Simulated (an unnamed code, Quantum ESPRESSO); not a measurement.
# Band edges of honeycomb ZnS, 1 layer under strain, part 2 of 2

Wanted: deformation of the bands of honeycomb ZnS, 1 layer, driven from Python.

Quantum ESPRESSO 7.5; plane-wave DFT, PBE, GBRV ultrasoft pseudopotentials; geometry by the unnamed code with PAW datasets.

So far. Step 2 (Relaxation with the unnamed code): Little changed from the start: no atom moved by 0.005 Å and no cell edge by 0.1 %.

### Step 3. Running the series

Under ESM bc1 levels count from the vacuum, or from the mean of the two vacuum levels where the sheet has a dipole, so band edges at unlike strains can be compared.

Level of this step: plane-wave DFT, PBE, GBRV ultrasoft pseudopotentials (Quantum ESPRESSO 7.5).

Contents of run.py:

```python
import json
import numpy as np
from ase import Atoms
from ase.calculators.espresso import Espresso, EspressoProfile

profile = EspressoProfile(command='mpirun -n 2 pw.x -nk 2', pseudo_dir='../pseudo')
pseudopotentials = {'S': 's_pbe_v1.4.uspp.F.UPF', 'Zn': 'zn_pbe_v1.uspp.F.UPF'}
system = {'ecutwfc': 40, 'ecutrho': 200, 'occupations': 'smearing', 'smearing': 'fd', 'degauss': 0.002}


def calculator(name, kpts, **extra):
    data = dict(control=dict(tprnfor=True, verbosity='high', disk_io='none'),
                system=system | extra,
                electrons=dict(conv_thr=1e-09, mixing_beta=0.4, mixing_mode='plain',
                               electron_maxstep=100))
    return Espresso(profile=profile, directory=name, pseudopotentials=pseudopotentials, kpts=kpts, input_data=data)


def centre(atoms):
    z = atoms.positions[:, 2]
    atoms.positions[:, 2] -= (z.max() + z.min()) / 2  # ESM wants the slab about z = 0
    return atoms

sheet = Atoms(
    ['S', 'Zn'],
    scaled_positions=[
        [0.6666666667, 0.3333333333, 0.4999998507],
        [0.3333333333, 0.6666666667, 0.5000001493]],
    cell=[
        [3.888158605350, 0.000000000000, 0.000000000000],
        [-1.944079302675, 3.367244126176, 0.000000000000],
        [0.000000000000, 0.000000000000, 15.000000000000]],
    pbc=True)

rows = []
for strain in [-0.03, -0.015, 0.0, 0.015, 0.03]:
    atoms = sheet.copy()
    atoms.set_cell(sheet.cell.array * [[1 + strain], [1 + strain], [1]], scale_atoms=True)
    atoms = centre(atoms)
    atoms.calc = calculator(f's{strain:+.3f}', (12, 12, 1), assume_isolated='esm', esm_bc='bc1', nbnd=17)
    energy = atoms.get_potential_energy()
    levels = np.array([atoms.calc.get_eigenvalues(kpt=i) for i in range(len(atoms.calc.get_ibz_k_points()))])
    top, bottom = levels[:, 12].max(), levels[:, 13].min()
    direct = (levels[:, 13] - levels[:, 12]).min()
    rows.append([strain, energy, top, bottom, direct])
    print(f'strain {strain:+.3f}: E = {energy:.5f} eV, valence top {top:.3f}, conduction bottom {bottom:.3f}, '
          f'gap {bottom - top:.3f}, least direct gap {direct:.3f} eV')

x, energy, top, bottom, direct = np.array(rows).T
area = np.linalg.norm(np.cross(*sheet.cell[:2]))
stiffness = np.polyfit(x, energy, 2)[0] / area * 16.0218  # C11 + C12, heights clamped
print(f'valence and conduction edges move by {np.polyfit(x, top, 1)[0]:.2f} and {np.polyfit(x, bottom, 1)[0]:.2f} eV per unit biaxial strain')
print(f'C11 + C12 with clamped heights: {stiffness:.1f} N/m')
json.dump(dict(rows=rows, stiffness=stiffness), open('result.json', 'w'))
```

The run is started by

```
$ OMP_NUM_THREADS=1 python run.py
```

Output:

```text
strain -0.030: E = -6608.71506 eV, valence top -5.837, conduction bottom -2.964, gap 2.873, least direct gap 2.873 eV
strain -0.015: E = -6608.77111 eV, valence top -5.954, conduction bottom -3.243, gap 2.712, least direct gap 2.712 eV
strain +0.000: E = -6608.78880 eV, valence top -6.059, conduction bottom -3.513, gap 2.545, least direct gap 2.545 eV
strain +0.015: E = -6608.77353 eV, valence top -6.143, conduction bottom -3.774, gap 2.369, least direct gap 2.377 eV
strain +0.030: E = -6608.72999 eV, valence top -6.143, conduction bottom -4.023, gap 2.119, least direct gap 2.209 eV
valence and conduction edges move by -5.33 and -17.66 eV per unit biaxial strain
C11 + C12 with clamped heights: 90.2 N/m
```

The input that ASE wrote for the first run, and its log:

```
&CONTROL
   verbosity        = 'high'
   tprnfor          = .true.
   disk_io          = 'none'
   pseudo_dir       = '../pseudo'
/
&SYSTEM
   nbnd             = 17
   ecutwfc          = 40
   ecutrho          = 200
   occupations      = 'smearing'
   degauss          = 0.002
   smearing         = 'fd'
   assume_isolated  = 'esm'
   esm_bc           = 'bc1'
   ntyp             = 2
   nat              = 2
   ibrav            = 0
/
&ELECTRONS
   electron_maxstep = 100
   conv_thr         = 1e-09
   mixing_mode      = 'plain'
   mixing_beta      = 0.4
/
&IONS
/
&CELL
/
&FCP
/
&RISM
/
ATOMIC_SPECIES
S 32.06 s_pbe_v1.4.uspp.F.UPF
Zn 65.38 zn_pbe_v1.uspp.F.UPF

K_POINTS automatic
12 12 1  0 0 0

CELL_PARAMETERS angstrom
3.77151384718950 0.00000000000000 0.00000000000000
-1.88575692359475 3.26622680239072 0.00000000000000
0.00000000000000 0.00000000000000 15.00000000000000

ATOMIC_POSITIONS angstrom
S 1.8857569238 1.0887422674 -0.0000022395  
Zn -0.0000000002 2.1774845350 0.0000022395
```

```text
Program PWSCF v.7.5 starts
[citation notice left out]

     Parallel version (MPI & OpenMP), running on       2 processor cores
     Number of MPI processes:                 2
     Threads/MPI process:                     1

     MPI processes distributed on     1 nodes
[... 1 line left out ...]

Warning: card &CELL ignored
Warning: card &FCP ignored
Warning: card &RISM ignored

     Current dimensions of program PWSCF are:
     Max number of different atomic species (ntypx) = 10
     Max number of k-points (npk) =  40000
     Max angular momentum in pseudopotentials (lmaxx) =  4
     Message from routine setup:
     using ibrav=0 with symmetry is DISCOURAGED, use correct ibrav instead

     K-points division:     npool     =       2
     Subspace diagonalization in iterative solution of the eigenvalue problem:
     a serial algorithm will be used

     G-vector sticks info
     --------------------
     sticks:   dense  smooth     PW     G-vecs:    dense   smooth      PW
     Sum         703     559    163                59437    42637    6945

     Using Slab Decomposition

     bravais-lattice index     =            0
     lattice parameter (alat)  =       7.1271  a.u.
     unit-cell volume          =    1246.9525 (a.u.)^3
     number of atoms/cell      =            2
     number of atomic types    =            2
     number of electrons       =        26.00
     number of Kohn-Sham states=           17
     kinetic-energy cutoff     =      40.0000  Ry
     charge density cutoff     =     200.0000  Ry
     scf convergence threshold =      1.0E-09
     mixing beta               =       0.4000
     number of iterations used =            8  plain     mixing
     Exchange-correlation= SLA  PW   PBE  PBE
                           (   1   4   3   4   0   0   0)

     Effective Screening Medium Method
     =================================
     Boundary Conditions: Vacuum-Slab-Vacuum
     total charge in unit cell        =   0.0000
     grid points for fit at edges     =        4

[... 10 lines left out ...]
     PseudoPot. # 1 for S  read from file:
     ../pseudo/s_pbe_v1.4.uspp.F.UPF
     Pseudo is Ultrasoft + core correction, Zval =  6.0
     Generated by new atomic code, or converted to UPF format
     Using radial grid of  907 points,  6 beta functions with:
                l(1) =   0
                l(2) =   0
                l(3) =   1
                l(4) =   1
                l(5) =   2
                l(6) =   2
     Q(r) pseudized with  8 coefficients,  rinner =    1.300   1.300   1.300
                                                       1.300   1.300

     PseudoPot. # 2 for Zn read from file:
     ../pseudo/zn_pbe_v1.uspp.F.UPF
     Pseudo is Ultrasoft, Zval = 20.0
     Generated by new atomic code, or converted to UPF format
     Using radial grid of  943 points,  6 beta functions with:
                l(1) =   0
                l(2) =   0
[... 440 lines left out ...]
     estimated scf accuracy    <          2.4E-09 Ry

     iteration # 12     ecut=    40.00 Ry     beta= 0.40
[... 1 line left out ...]

[... 1 line left out ...]
------------------
[... 1 line left out ...]

     negative rho (up, down):  4.673E-04 0.000E+00

[... 1 line left out ...]

     End of self-consistent calculation

          k = 0.0000 0.0000 0.0000 (  5283 PWs)   bands (ev):

  -130.7580 -84.9618 -84.9059 -84.9059 -18.4732 -12.4538 -12.4538 -11.6613
   -11.6613 -11.5273  -7.8462  -5.8369  -5.8369  -2.9641  -0.6561  -0.3686
     0.3632

     occupation numbers
     1.0000   1.0000   1.0000   1.0000   1.0000   1.0000   1.0000   1.0000
     1.0000   1.0000   1.0000   1.0000   1.0000   0.0000   0.0000   0.0000
     0.0000

[... 144 lines left out ...]

     the Fermi energy is    -5.1728 ev

!    total energy              =    -485.73164006 Ry
     estimated scf accuracy    <          6.2E-10 Ry
     smearing contrib. (-TS)   =      -0.00000000 Ry
     internal energy E=F+TS    =    -485.73164006 Ry

     The total energy is F=E-TS. E is the sum of the following terms:
     one-electron contribution =    -240.59266069 Ry
     hartree contribution      =     115.24284221 Ry
     xc contribution           =     -50.69397448 Ry
     ewald contribution        =    -309.68784710 Ry

     convergence has been achieved in  12 iterations

     negative rho (up, down):  4.673E-04 0.000E+00

     Forces acting on atoms (cartesian axes, Ry/au):

     atom    1 type  1   force =     0.00000000    0.00000000    0.00000000
     atom    2 type  2   force =     0.00000000    0.00000000    0.00000000
     The non-local contrib.  to forces
     atom    1 type  1   force =     0.00000000   -0.00000000    0.00000000
     atom    2 type  2   force =     0.00000000    0.00000000    0.00000000
     The ionic contribution  to forces
     atom    1 type  1   force =    -0.00000001    0.00000000   -0.00012990
     atom    2 type  2   force =     0.00000001   -0.00000000    0.00012990
     The local contribution  to forces
     atom    1 type  1   force =     0.00000000   -0.00000000    0.00010105
     atom    2 type  2   force =     0.00000024   -0.00000009   -0.00295978
     The core correction contribution to forces
     atom    1 type  1   force =     0.00000000   -0.00000000   -0.00000197
     atom    2 type  2   force =     0.00000000    0.00000000    0.00000000
     The Hubbard contrib.    to forces
     atom    1 type  1   force =     0.00000000    0.00000000    0.00000000
     atom    2 type  2   force =     0.00000000    0.00000000    0.00000000
     The SCF correction term to forces
     atom    1 type  1   force =    -0.00000000    0.00000000   -0.00000000
     atom    2 type  2   force =     0.00000000   -0.00000000   -0.00000008

     Total force =     0.000000     Total SCF correction =     0.000000
     Message from routine punch:
     Nothing written, as per user request (disk_io='none')

[... 1 line left out ...]

[... 1 line left out ...]

[... 1 line left out ...]

[... 3 lines left out ...]

[... 1 line left out ...]

[... 2 lines left out ...]

[... 1 line left out ...]

[... 1 line left out ...]

=------------------------------------------------------------------------------=
   JOB DONE.
=------------------------------------------------------------------------------=
```

This step gave:

| Quantity | Value |
| --- | --- |
| biaxial stiffness | 90.19 N/m |

Table of band edge from the vacuum level by biaxial strain:

| biaxial strain (%) | valence top (eV) | conduction bottom (eV) |
| --- | --- | --- |
| -3.00 | -5.84 | -2.96 |
| -1.50 | -5.95 | -3.24 |
| 0.00 | -6.06 | -3.51 |
| 1.50 | -6.14 | -3.77 |
| 3.00 | -6.14 | -4.02 |

Gap against biaxial strain:

| biaxial strain (%) | on the mesh (eV) | least direct (eV) |
| --- | --- | --- |
| -3.00 | 2.87 | 2.87 |
| -1.50 | 2.71 | 2.71 |
| 0.00 | 2.55 | 2.55 |
| 1.50 | 2.37 | 2.38 |
| 3.00 | 2.12 | 2.21 |

Energy over the lowest against biaxial strain:

| biaxial strain (%) | energy over the lowest (meV) |
| --- | --- |
| -3.00 | 73.7 |
| -1.50 | 17.7 |
| 0.00 | 0 |
| 1.50 | 15.3 |
| 3.00 | 58.8 |

### Step 4. Running the series: PBEsol, GBRV ultrasoft

Level of this step: plane-wave DFT, PBEsol, GBRV ultrasoft pseudopotentials (Quantum ESPRESSO 7.5).

run.py is the input of step 3 with these lines changed:

```diff
@@ -6,3 +6,3 @@
 profile = EspressoProfile(command='mpirun -n 2 pw.x -nk 2', pseudo_dir='../pseudo')
-pseudopotentials = {'S': 's_pbe_v1.4.uspp.F.UPF', 'Zn': 'zn_pbe_v1.uspp.F.UPF'}
+pseudopotentials = {'S': 's_pbesol_v1.4.uspp.F.UPF', 'Zn': 'zn_pbesol_v1.uspp.F.UPF'}
 system = {'ecutwfc': 40, 'ecutrho': 200, 'occupations': 'smearing', 'smearing': 'fd', 'degauss': 0.002}
```

The run is started by

```
$ OMP_NUM_THREADS=1 python run.py
```

Output:

```text
strain -0.030: E = -6603.18391 eV, valence top -5.923, conduction bottom -3.099, gap 2.823, least direct gap 2.823 eV
strain -0.015: E = -6603.20786 eV, valence top -6.038, conduction bottom -3.380, gap 2.658, least direct gap 2.658 eV
strain +0.000: E = -6603.19506 eV, valence top -6.141, conduction bottom -3.651, gap 2.490, least direct gap 2.490 eV
strain +0.015: E = -6603.15086 eV, valence top -6.204, conduction bottom -3.911, gap 2.294, least direct gap 2.321 eV
strain +0.030: E = -6603.07984 eV, valence top -6.203, conduction bottom -4.158, gap 2.045, least direct gap 2.153 eV
valence and conduction edges move by -4.84 and -17.65 eV per unit biaxial strain
C11 + C12 with clamped heights: 86.0 N/m
```

Numbers from this step:

* biaxial stiffness: 85.99 N/m

The band edge from the vacuum level by biaxial strain:

| biaxial strain (%) | valence top (eV) | conduction bottom (eV) |
| --- | --- | --- |
| -3.00 | -5.92 | -3.10 |
| -1.50 | -6.04 | -3.38 |
| 0.00 | -6.14 | -3.65 |
| 1.50 | -6.20 | -3.91 |
| 3.00 | -6.20 | -4.16 |

Table of gap by biaxial strain:

| biaxial strain (%) | on the mesh (eV) | least direct (eV) |
| --- | --- | --- |
| -3.00 | 2.82 | 2.82 |
| -1.50 | 2.66 | 2.66 |
| 0.00 | 2.49 | 2.49 |
| 1.50 | 2.29 | 2.32 |
| 3.00 | 2.04 | 2.15 |

Table of energy over the lowest by biaxial strain:

| biaxial strain (%) | energy over the lowest (meV) |
| --- | --- |
| -3.00 | 24.0 |
| -1.50 | 0 |
| 0.00 | 12.8 |
| 1.50 | 57.0 |
| 3.00 | 128 |

### Step 5. Running the series, with ecutwcf = 40

One more run, with a changed input.

Level of this step: plane-wave DFT, PBE, GBRV ultrasoft pseudopotentials (Quantum ESPRESSO 7.5).

run.py is the input of step 3 with these lines changed:

```diff
@@ -7,3 +7,3 @@
 pseudopotentials = {'S': 's_pbe_v1.4.uspp.F.UPF', 'Zn': 'zn_pbe_v1.uspp.F.UPF'}
-system = {'ecutwfc': 40, 'ecutrho': 200, 'occupations': 'smearing', 'smearing': 'fd', 'degauss': 0.002}
+system = {'ecutwfc': 40, 'ecutrho': 200, 'occupations': 'smearing', 'smearing': 'fd', 'degauss': 0.002, 'ecutwcf': 40}
 
@@ -14,3 +14,3 @@
                 electrons=dict(conv_thr=1e-09, mixing_beta=0.4, mixing_mode='plain',
-                               electron_maxstep=100))
+                               electron_maxstep=60))
     return Espresso(profile=profile, directory=name, pseudopotentials=pseudopotentials, kpts=kpts, input_data=data)
@@ -35,3 +35,3 @@
 rows = []
-for strain in [-0.03, -0.015, 0.0, 0.015, 0.03]:
+for strain in [-0.03, -0.015, 0.0]:
     atoms = sheet.copy()
```

The run is started by

```
$ OMP_NUM_THREADS=1 python run.py
```

Output:

```text
subprocess.CalledProcessError: the calculator's command failed
```

The input that ASE wrote for the run that failed, and its log:

```
&CONTROL
   verbosity        = 'high'
   tprnfor          = .true.
   disk_io          = 'none'
   pseudo_dir       = '../pseudo'
/
&SYSTEM
   nbnd             = 17
   ecutwfc          = 40
   ecutrho          = 200
   occupations      = 'smearing'
   degauss          = 0.002
   smearing         = 'fd'
   assume_isolated  = 'esm'
   esm_bc           = 'bc1'
   ecutwcf          = 40
   ntyp             = 2
   nat              = 2
   ibrav            = 0
/
&ELECTRONS
   electron_maxstep = 60
   conv_thr         = 1e-09
   mixing_mode      = 'plain'
   mixing_beta      = 0.4
/
&IONS
/
&CELL
/
&FCP
/
&RISM
/
ATOMIC_SPECIES
S 32.06 s_pbe_v1.4.uspp.F.UPF
Zn 65.38 zn_pbe_v1.uspp.F.UPF

K_POINTS automatic
12 12 1  0 0 0

CELL_PARAMETERS angstrom
3.77151384718950 0.00000000000000 0.00000000000000
-1.88575692359475 3.26622680239072 0.00000000000000
0.00000000000000 0.00000000000000 15.00000000000000

ATOMIC_POSITIONS angstrom
S 1.8857569238 1.0887422674 -0.0000022395  
Zn -0.0000000002 2.1774845350 0.0000022395
```

```text
Program PWSCF v.7.5 starts
[citation notice left out]

     Parallel version (MPI & OpenMP), running on       2 processor cores
     Number of MPI processes:                 2
     Threads/MPI process:                     1

     MPI processes distributed on     1 nodes
[... 1 line left out ...]

 %%%%%%%%%%%%%%%%%%%%%%%%%%%%%%%%%%%%%%%%%%%%%%%%%%%%%%%%%%%%%%%%%%%%%%%%%%%%%%
     Error in routine  read_namelists (1):
      bad line in namelist &system: "   ecutwcf          = 40" (error could be in the previous line)
 %%%%%%%%%%%%%%%%%%%%%%%%%%%%%%%%%%%%%%%%%%%%%%%%%%%%%%%%%%%%%%%%%%%%%%%%%%%%%%

     stopping ...
```

The input was rejected at the start.

A key was misspelt on purpose.

The namelist reader stops at a key that the namelist doesn't hold; the line has to be put right or, where the proper key already stands in the input, deleted.

### Step 6. A check by hand

Under equal strain ε in the plane, E = A (C11 + C12) ε². From the points at ±1.5 %: d²E/dε² = (17.69 + 15.27 − 2 × 0.00) meV / 0.015² = 146 eV, and 146/(2 × 13.092 Å²) × 16.02 = 90 N/m.

### Step 7. Outcome

```json
{"C11 + C12, heights clamped, PBE, GBRV ultrasoft": "90 N/m", "gap on the mesh at zero strain, PBE, GBRV ultrasoft": "2.55 eV", "valence top below the vacuum at zero strain, PBE, GBRV ultrasoft": "6.06 eV", "shift of the conduction bottom per unit biaxial strain, PBE, GBRV ultrasoft": "-17.7 eV", "C11 + C12, heights clamped, PBEsol, GBRV ultrasoft": "86 N/m", "gap on the mesh at zero strain, PBEsol, GBRV ultrasoft": "2.49 eV", "valence top below the vacuum at zero strain, PBEsol, GBRV ultrasoft": "6.14 eV", "shift of the conduction bottom per unit biaxial strain, PBEsol, GBRV ultrasoft": "-17.7 eV"}
```

**Reading.** The sheet's biaxial stiffness comes to 90 N/m and its gap at zero strain to 2.55 eV (PBE, GBRV ultrasoft). From −3 % to +3 % the gap on the mesh goes from 2.87 to 2.12 eV; it is direct at some strains and indirect at others. The valence top bends along the series, so the script's straight-line slope describes it poorly. Zero strain is the PBE cell; under PBEsol the energy is lowest near -1.3 %, so its stiffness is taken away from its own minimum. Semilocal gaps are too small.

[Logs are printed without paths, hosts, clocks, repeated set-up lines and the standing remarks that a program may print on its own settings, such as how far it seeks lower states.]

[Hosts, paths, dates, database ids (printed as entryN), source tags and the programs' standing remarks are cut or masked in the printed files.]

[Maps of the electrostatic potential energy from the unnamed code leave out the sawtooth potential of an applied field or a dipole correction, so their vacuum need not be flat; planar profiles and work functions include it.]
